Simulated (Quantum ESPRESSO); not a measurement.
# Carriers in TiO2 (invented, CdI2 type), part 3 of 6

Wanted: the gap, valleys, effective masses and constant-relaxation-time transport of TiO2 (invented, CdI2 type).

Quantum ESPRESSO 7.5; DFT PBE, scalar-relativistic, plane waves, GBRV ultrasoft pseudopotentials.

So far, gap on the ground-state mesh (eV): step 2 (a first look on a coarse mesh) 2.00; step 3 (relaxation) 2.68. The relaxed cell has a = 2.991, c = 5.497 Å (conventional setting).

### Step 4. Ground state

The self-consistent density of the unstrained cell, on which its band runs build.

scf.in

```
&CONTROL
  calculation = 'scf'
  prefix      = 'x'
  outdir      = './tmp'
  pseudo_dir  = './pseudo'
  tprnfor     = .true.
  tstress     = .true.
/
&SYSTEM
  ibrav       = 0
  nat         = 3
  ntyp        = 2
  ecutwfc     = 45.0
  ecutrho     = 270.0
  occupations = 'fixed'
  nbnd        = 14
/
&ELECTRONS
  conv_thr         = 1.0d-12
  mixing_beta      = 0.7
  electron_maxstep = 100
/
ATOMIC_SPECIES
 Ti     47.8670  Ti.upf
 O      15.9990  O.upf
CELL_PARAMETERS angstrom
     2.990746813    0.000000000    0.000000000
    -1.495373407    2.590062717    0.000000000
     0.000000000    0.000000000    5.496738145
ATOMIC_POSITIONS crystal
 Ti     0.000000000   0.000000000   0.000000000
 O      0.333333333   0.666666667   0.175730090
 O      0.666666667   0.333333333   0.824269910
K_POINTS automatic
 9 9 6 0 0 0
```

Run with:

```console
OMP_NUM_THREADS=1 mpirun -n 4 pw.x -nk 4 -in scf.in > scf.out
```

Output:

```text
[banner, memory and clock lines left out]
Program PWSCF v.7.5

     Message from routine setup:
     using ibrav=0 with symmetry is DISCOURAGED, use correct ibrav instead

     G-vector sticks info

     bravais-lattice index     =            0
     lattice parameter (alat)  =       5.6517  a.u.
     unit-cell volume          =     287.3370 (a.u.)^3
     number of atoms/cell      =            3
     number of atomic types    =            2
     number of electrons       =        24.00
     number of Kohn-Sham states=           14
     kinetic-energy cutoff     =      45.0000  Ry
     charge density cutoff     =     270.0000  Ry
     scf convergence threshold =      1.0E-12
     mixing beta               =       0.7000
     number of iterations used =            8  plain     mixing
     Exchange-correlation= SLA  PW   PBE  PBE
                           (   1   4   3   4   0   0   0)

     celldm(1)=   5.651692  celldm(2)=   0.000000  celldm(3)=   0.000000
     celldm(4)=   0.000000  celldm(5)=   0.000000  celldm(6)=   0.000000

     crystal axes: (cart. coord. in units of alat)
               a(1) = (   1.000000   0.000000   0.000000 )
               a(2) = (  -0.500000   0.866025   0.000000 )
               a(3) = (   0.000000   0.000000   1.837915 )

     reciprocal axes: (cart. coord. in units 2 pi/alat)
               b(1) = (  1.000000  0.577350 -0.000000 )
               b(2) = (  0.000000  1.154701  0.000000 )
               b(3) = (  0.000000 -0.000000  0.544095 )

     PseudoPot. # 1 for Ti read from file:
     ./pseudo/Ti.upf
     Pseudo is Ultrasoft + core correction, Zval = 12.0
     Using radial grid of  851 points,  6 beta functions with:
                l(1) =   0
                l(2) =   0
                l(3) =   1
                l(4) =   1
                l(5) =   2
                l(6) =   2
     Q(r) pseudized with  6 coefficients,  rinner =    1.000   1.000   1.000
                                                       1.000   1.000

     PseudoPot. # 2 for O  read from file:
     ./pseudo/O.upf
     Pseudo is Ultrasoft + core correction, Zval =  6.0
     Using radial grid of  737 points,  5 beta functions with:
                l(1) =   0
                l(2) =   0
                l(3) =   1
                l(4) =   1
                l(5) =   2
     Q(r) pseudized with  8 coefficients,  rinner =    0.900   0.900   0.900
                                                       0.900   0.900

     atomic species   valence    mass     pseudopotential
     Ti               12.00    47.86700     Ti( 1.00)
     O                 6.00    15.99900     O ( 1.00)

     12 Sym. Ops., with inversion, found

   Cartesian axes

     site n.     atom                  positions (alat units)
         1        Ti     tau(   1) = (   0.0000000   0.0000000   0.0000000  )
         2        O      tau(   2) = (  -0.0000000   0.5773503   0.3229770  )
         3        O      tau(   3) = (   0.5000000   0.2886751   1.5149380  )

     number of k points=    62
                       cart. coord. in units 2pi/alat
        k(    1) = (   0.0000000   0.0000000   0.0000000), wk =   0.0041152
        k(    2) = (   0.0000000   0.0000000   0.0906825), wk =   0.0082305
        k(    3) = (   0.0000000   0.0000000   0.1813649), wk =   0.0082305
        k(    4) = (   0.0000000   0.0000000  -0.2720474), wk =   0.0041152
        k(    5) = (   0.0000000   0.1283001   0.0000000), wk =   0.0246914
        k(    6) = (   0.0000000   0.1283001   0.0906825), wk =   0.0246914
        k(    7) = (   0.0000000   0.1283001   0.1813649), wk =   0.0246914
        k(    8) = (   0.0000000   0.1283001  -0.2720474), wk =   0.0246914
        k(    9) = (   0.0000000   0.2566001   0.0000000), wk =   0.0246914
        k(   10) = (   0.0000000   0.2566001   0.0906825), wk =   0.0246914
        k(   11) = (   0.0000000   0.2566001   0.1813649), wk =   0.0246914
        k(   12) = (   0.0000000   0.2566001  -0.2720474), wk =   0.0246914
        k(   13) = (   0.0000000   0.3849002   0.0000000), wk =   0.0246914
        k(   14) = (   0.0000000   0.3849002   0.0906825), wk =   0.0246914
        k(   15) = (   0.0000000   0.3849002   0.1813649), wk =   0.0246914
        k(   16) = (   0.0000000   0.3849002  -0.2720474), wk =   0.0246914
[...]
k(   55) = (   0.0000000   0.5132002  -0.0906825), wk =   0.0246914
        k(   56) = (   0.0000000   0.5132002  -0.1813649), wk =   0.0246914
        k(   57) = (  -0.1111111   0.3207501  -0.0906825), wk =   0.0493827
        k(   58) = (  -0.1111111   0.3207501  -0.1813649), wk =   0.0493827
        k(   59) = (  -0.1111111   0.4490502  -0.0906825), wk =   0.0493827
        k(   60) = (  -0.1111111   0.4490502  -0.1813649), wk =   0.0493827
        k(   61) = (  -0.2222222   0.5132002  -0.0906825), wk =   0.0493827
        k(   62) = (  -0.2222222   0.5132002  -0.1813649), wk =   0.0493827

     Dense  grid:    21445 G-vectors     FFT dimensions: (  30,  30,  60)

     Smooth grid:    11721 G-vectors     FFT dimensions: (  25,  25,  45)

     Check: negative core charge=   -0.000005

     Initial potential from superposition of free atoms

     starting charge      23.0000, renormalised to      24.0000

     negative rho (up, down):  1.256E-03 0.000E+00
     Starting wfcs are   18 randomized atomic wfcs

     per-process dynamical memory:    27.9 Mb

     Self-consistent Calculation

     iteration #  1     ecut=    45.00 Ry     beta= 0.70
     Davidson diagonalization with overlap
     ethr =  1.00E-02,  avg # of iterations =  2.0

     negative rho (up, down):  1.408E-03 0.000E+00

     total energy              =    -183.88308122 Ry
     estimated scf accuracy    <       0.55466128 Ry

     iteration #  2     ecut=    45.00 Ry     beta= 0.70
     Davidson diagonalization with overlap
     ethr =  2.31E-03,  avg # of iterations =  5.8

     negative rho (up, down):  1.068E-03 0.000E+00

     total energy              =    -182.27088417 Ry
     estimated scf accuracy    <      14.92323154 Ry

     iteration #  3     ecut=    45.00 Ry     beta= 0.70
     Davidson diagonalization with overlap
     ethr =  2.31E-03,  avg # of iterations =  5.2

     negative rho (up, down):  1.077E-03 0.000E+00

     total energy              =    -184.21586848 Ry
     estimated scf accuracy    <       0.17747846 Ry

     iteration #  4     ecut=    45.00 Ry     beta= 0.70
     Davidson diagonalization with overlap
     ethr =  7.39E-04,  avg # of iterations =  1.0

     negative rho (up, down):  1.102E-03 0.000E+00

     total energy              =    -184.19625825 Ry
     estimated scf accuracy    <       0.11010303 Ry

[...]
-52.3322 -28.6051 -28.3245 -28.3245 -13.3817 -11.6003   0.2984   0.3858
     0.3858   3.4695   3.8115   3.8115   6.7009   6.7009

          k = 0.0000 0.0000 0.1814 (  1420 PWs)   bands (ev):

   -52.3322 -28.6051 -28.3245 -28.3245 -13.3731 -11.6138   0.3868   0.3868
     0.4210   3.2428   3.8088   3.8088   6.7000   6.7000

          k = 0.0000 0.0000-0.2720 (  1426 PWs)   bands (ev):

   -52.3322 -28.6052 -28.3245 -28.3245 -13.3688 -11.6206   0.3873   0.3873
     0.4885   3.1257   3.8074   3.8074   6.6995   6.6995

          k = 0.0000 0.1283 0.0000 (  1451 PWs)   bands (ev):

   -52.3240 -28.5903 -28.3948 -28.3377 -13.2276 -11.6752   0.3262   0.4251
     0.5099   3.2033   3.5563   3.7841   6.8662   6.9768

          k = 0.0000 0.1283 0.0907 (  1456 PWs)   bands (ev):

   -52.3240 -28.5904 -28.3948 -28.3377 -13.2236 -11.6810   0.2983   0.4970
     0.5094   3.2145   3.5579   3.6868   6.8659   6.9760

          k = 0.0000 0.1283 0.1814 (  1452 PWs)   bands (ev):

   -52.3240 -28.5904 -28.3948 -28.3377 -13.2152 -11.6932   0.2897   0.5102
     0.6002   3.2161   3.5145   3.5554   6.8573   6.9755

          k = 0.0000 0.1283-0.2720 (  1442 PWs)   bands (ev):

   -52.3240 -28.5905 -28.3948 -28.3377 -13.2108 -11.6996   0.2934   0.5117
     0.6481   3.1851   3.4598   3.5514   6.8493   6.9757

          k = 0.0000 0.2566 0.0000 (  1461 PWs)   bands (ev):

   -52.3030 -28.5766 -28.5451 -28.3709 -12.8337 -11.8633   0.2815   0.8161
     0.8713   2.1054   3.0945   4.0176   7.0744   7.4530

          k = 0.0000 0.2566 0.0907 (  1460 PWs)   bands (ev):

   -52.3030 -28.5766 -28.5452 -28.3709 -12.8314 -11.8659   0.2373   0.8140
     0.9256   2.1264   3.0987   3.9840   7.0738   7.4528

          k = 0.0000 0.2566 0.1814 (  1456 PWs)   bands (ev):

   -52.3029 -28.5766 -28.5452 -28.3709 -12.8242 -11.8748   0.2007   0.8142
     0.9856   2.1739   3.0978   3.8997   7.0561   7.4533

          k = 0.0000 0.2566-0.2720 (  1452 PWs)   bands (ev):

   -52.3029 -28.5766 -28.5452 -28.3709 -12.8191 -11.8811   0.2016   0.8164
     1.0000   2.1979   3.0927   3.8503   7.0395   7.4539

          k = 0.0000 0.3849 0.0000 (  1446 PWs)   bands (ev):

   -52.2789 -28.7632 -28.5070 -28.4084 -12.4860 -11.9527   0.0909   1.0785
     1.1085   1.8979   2.8073   3.7933   7.1245   7.7109

          k = 0.0000 0.3849 0.0907 (  1461 PWs)   bands (ev):

   -52.2789 -28.7632 -28.5071 -28.4084 -12.4890 -11.9489   0.0631   1.0601
     1.1045   1.9429   2.8137   3.8269   7.1198   7.7108

          k = 0.0000 0.3849 0.1814 (  1461 PWs)   bands (ev):

   -52.2789 -28.7631 -28.5071 -28.4084 -12.4868 -11.9511   0.0308   1.0296
     1.1024   2.0441   2.8165   3.8222   7.1055   7.7117

          k = 0.0000 0.3849-0.2720 (  1464 PWs)   bands (ev):

   -52.2789 -28.7631 -28.5071 -28.4084 -12.4815 -11.9572   0.0252   1.0180
     1.1041   2.1019   2.8129   3.7822   7.0960   7.7126

          k = 0.0000 0.5132 0.0000 (  1466 PWs)   bands (ev):

[...]
k = 0.0000 0.5132 0.0907 (  1457 PWs)   bands (ev):

[...]
k = 0.0000 0.5132 0.1814 (  1464 PWs)   bands (ev):

[...]
k = 0.0000 0.5132-0.2720 (  1458 PWs)   bands (ev):

[...]
k = 0.1111 0.1925 0.0000 (  1456 PWs)   bands (ev):

[...]
k = 0.1111 0.1925-0.2720 (  1452 PWs)   bands (ev):

[...]
k = 0.1111 0.3208-0.2720 (  1458 PWs)   bands (ev):

[...]
k = 0.1111 0.4491-0.2720 (  1468 PWs)   bands (ev):

[...]
k = 0.1111 0.5774-0.2720 (  1466 PWs)   bands (ev):

[...]
k = 0.2222 0.3849 0.0907 (  1473 PWs)   bands (ev):

[...]
k = 0.2222 0.3849 0.1814 (  1467 PWs)   bands (ev):

[...]
k = 0.2222 0.3849-0.2720 (  1486 PWs)   bands (ev):

[...]
k = 0.2222 0.5132 0.0000 (  1471 PWs)   bands (ev):

[...]
k = 0.2222 0.5132 0.0907 (  1473 PWs)   bands (ev):

[...]
k = 0.2222 0.5132 0.1814 (  1478 PWs)   bands (ev):

[...]
k = 0.2222 0.5132-0.2720 (  1482 PWs)   bands (ev):

[...]
k = 0.3333 0.5774 0.0000 (  1476 PWs)   bands (ev):

[...]
k = 0.3333 0.5774 0.0907 (  1473 PWs)   bands (ev):

[...]
k = 0.3333 0.5774 0.1814 (  1482 PWs)   bands (ev):

[...]
k = 0.3333 0.5774-0.2720 (  1506 PWs)   bands (ev):

[...]
k = 0.0000 0.1283-0.0907 (  1456 PWs)   bands (ev):

[...]
k = 0.0000 0.1283-0.1814 (  1452 PWs)   bands (ev):

[...]
k = 0.0000 0.2566-0.0907 (  1460 PWs)   bands (ev):

[...]
k = 0.0000 0.2566-0.1814 (  1456 PWs)   bands (ev):

[...]
k = 0.0000 0.3849-0.0907 (  1461 PWs)   bands (ev):

[...]
k = 0.0000 0.3849-0.1814 (  1461 PWs)   bands (ev):

[...]
k = 0.0000 0.5132-0.0907 (  1457 PWs)   bands (ev):

   -52.2632 -28.8850 -28.4785 -28.4327 -12.4683 -11.7840  -0.3770   1.2204
[...]
k = 0.0000 0.5132-0.1814 (  1464 PWs)   bands (ev):

   -52.2632 -28.8850 -28.4785 -28.4327 -12.4705 -11.7812  -0.3958   1.2157
[...]
k =-0.1111 0.3208-0.0907 (  1463 PWs)   bands (ev):

   -52.2868 -28.6789 -28.5244 -28.4166 -12.5337 -11.9936   0.3352   0.8164
[...]
k =-0.1111 0.3208-0.1814 (  1461 PWs)   bands (ev):

   -52.2868 -28.6789 -28.5244 -28.4166 -12.5278 -12.0001   0.2871   0.8068
     1.1775   2.0568   2.6095   3.9196   7.2875   7.5901

          k =-0.1111 0.4491-0.0907 (  1464 PWs)   bands (ev):

   -52.2669 -28.8220 -28.4894 -28.4601 -12.3715 -11.9280  -0.0204   0.8461
     1.5167   2.2325   2.4806   3.5268   7.1692   7.7548

          k =-0.1111 0.4491-0.1814 (  1469 PWs)   bands (ev):

   -52.2669 -28.8219 -28.4894 -28.4601 -12.3724 -11.9267  -0.0433   0.8251
     1.5022   2.3046   2.4835   3.5480   7.1644   7.7550

          k =-0.2222 0.5132-0.0907 (  1473 PWs)   bands (ev):

   -52.2563 -28.8061 -28.5823 -28.4673 -12.2179 -11.9552   0.2062   0.6277
     1.6104   2.2507   2.4723   3.2295   7.0278   7.8357

          k =-0.2222 0.5132-0.1814 (  1478 PWs)   bands (ev):

   -52.2563 -28.8061 -28.5823 -28.4673 -12.2195 -11.9535   0.1909   0.6101
     1.6216   2.2446   2.5054   3.2429   7.0376   7.8401

     highest occupied, lowest unoccupied level (ev):     4.0186    6.6995

!    total energy              =    -184.20122633 Ry
     estimated scf accuracy    <          7.5E-13 Ry

     The total energy is the sum of the following terms:
     one-electron contribution =    -149.86575354 Ry
     hartree contribution      =      82.75963983 Ry
     xc contribution           =     -32.59553020 Ry
     ewald contribution        =     -84.49958241 Ry

     convergence has been achieved in  29 iterations

     negative rho (up, down):  1.184E-03 0.000E+00

     Forces acting on atoms (cartesian axes, Ry/au):

     atom    1 type  1   force =     0.00000000   -0.00000000    0.00000000
     atom    2 type  2   force =    -0.00000000   -0.00000000   -0.00011894
     atom    3 type  2   force =    -0.00000000   -0.00000000    0.00011894

     Total force =     0.000168     Total SCF correction =     0.000001

     Computing stress (Cartesian axis) and pressure

     negative rho (up, down):  1.184E-03 0.000E+00
          total   stress  (Ry/bohr**3)                   (kbar)     P=       -0.66
  -0.00000471  -0.00000000   0.00000000           -0.69       -0.00        0.00
  -0.00000000  -0.00000471   0.00000000           -0.00       -0.69        0.00
   0.00000000   0.00000000  -0.00000408            0.00        0.00       -0.60

     XML data file, charge density, pseudopotentials, collected wavefunctions
```

Run time: 11 s. Hardware: 4 MPI ranks of Intel Xeon Platinum 8488C (Sapphire Rapids), shared host; peak memory 0.09 GiB; 43 s of CPU time.

At this level the gap is 2.68 eV on the k-mesh of the self-consistent run, which can miss the band edges.

(Part 3 of 6 ends here.)

[Launcher and loader lines and one remark on files are left out of these logs.]

[Logs are printed without paths, hosts, clocks, repeated set-up lines and the standing remarks that a program may print on its own settings, such as how far it seeks lower states.]

[Hosts, paths, dates, database ids (printed as entryN), source tags and the programs' standing remarks are cut or masked in the printed files.]
